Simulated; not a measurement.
Entries from a set of simulations; values are calculated unless marked as measured. Some values are withheld and marked by numbers in brackets.

```json
{"subject": "The 2H-WS2 bilayer (2H stacking) under a gate", "lattice_ang": [[3.1568, -0.0, -0.0], [-1.5784, 2.7339, 0.0], [0.0, 0.0, 49.2344]], "atoms": [["S", 0.3333, 0.6667, 0.4062], ["W", 0.0, 1.0, 0.4382], ["S", 0.3333, 0.6667, 0.4702], ["S", 0.0, 1.0, 0.5298], ["W", 0.3333, 0.6667, 0.5618], ["S", 0.0, 1.0, 0.5938]], "method": "plane-wave DFT, PBE-D3(BJ), built-in PAW (and 1 further level or step)", "program": "unnamed code", "settings_of_one_run": "cutoff 420 eV, 54×54×1 k-mesh, Fermi-Dirac occupations, smearing width 0.02585 eV, 2 layers, stack 2H-WS2 bilayer (2H stacking), gates one, above, added electrons 0, PAW set soft 2, distance from the layer to a gate 5 Å", "cost": "12 runs, 42 min in all on 4 threads of Arm Neoverse V1, shared host (the runs of this entry)", "notes": "The program’s warnings: xc potential rough in thin density. Spin-orbit coupling is left out, which matters for the bands of elements this heavy.", "results": {"gap_with_uncharged_gates": "1.35 eV", "gate_voltage_at_10x1e13_holes_per_cm2": "[1]", "gate_voltage_at_10x1e13_electrons_per_cm2": "+7.82 V", "total_capacitance_near_8x1e13_holes_per_cm2": "2.08 µF/cm²"}}
```

Q: Give the missing entries.

[1] gate voltage at 10×10¹³ holes per cm² (2H-WS2 bilayer, 2H (AA')): -8.44 V. Putting 10×10¹³ holes per cm² on the layer takes -8.44 V on the gate; how far the Fermi level moves against the bands is taken for single layers without spin and with an even electron count alone.

[Logs are printed without paths, hosts, clocks, repeated set-up lines and the standing remarks that a program may print on its own settings, such as how far it seeks lower states.]

[Hosts, paths, dates, database ids (printed as entryN), source tags and the programs' standing remarks are cut or masked in the printed files.]

[Maps of the electrostatic potential energy from the program leave out the sawtooth potential of an applied field or a dipole correction, so their vacuum need not be flat; planar profiles and work functions include it.]
